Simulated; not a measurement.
Computed results, one entry a study.

```
! title: The stack of 1T-SnS2 under 2H-TaSTe, shifted by two thirds of the diagonal between two gates
! method: plane-wave DFT, LDA, built-in PAW (and 1 further level or step)
! program: unnamed code
! settings of one run: cutoff 420 eV, 36×36×1 k-mesh, Fermi-Dirac occupations, smearing width 0.05 eV, 2 layers, stack of 1T-SnS2 under 2H-TaSTe, shifted by two thirds of the diagonal, gates two, alike, added electrons 0, PAW set soft 2, distance from the layer to a gate 5 Å
! cost: 10 runs, 23 min in all on 4 threads of Arm Neoverse V2, shared host (the runs of this entry)
! notes: The program’s warnings: xc potential rough in thin density. The first relaxation ran with spin and lost its moment, and the later runs have none; other magnetic states were not tried. Spin-orbit coupling is left out, which matters for the bands of elements this heavy.
! gap with uncharged gates: none
! gate voltage at 6×10¹³ holes per cm²: -2.38 V
! gate voltage at 6×10¹³ electrons per cm²: +2.22 V
! total capacitance near 4×10¹³ holes per cm²: 3.98 µF/cm²
CELL_PARAMETERS angstrom
3.53028 0.00000 0.00000
-1.76514 3.05731 0.00000
0.00000 0.00000 47.97951
ATOMIC_POSITIONS crystal
S 0.66667 0.33333 0.40121
Sn 0.00000 0.00000 0.43243
S 0.33333 0.66667 0.46381
Te 0.00000 0.00000 0.53061
Ta 0.66667 0.33333 0.57037
S 0.00000 0.00000 0.59879
```

[Logs are printed without paths, hosts, clocks, repeated set-up lines and the standing remarks that a program may print on its own settings, such as how far it seeks lower states.]

[Hosts, paths, dates, database ids (printed as entryN), source tags and the programs' standing remarks are cut or masked in the printed files.]

[Maps of the electrostatic potential energy from the program leave out the sawtooth potential of an applied field or a dipole correction, so their vacuum need not be flat; planar profiles and work functions include it.]
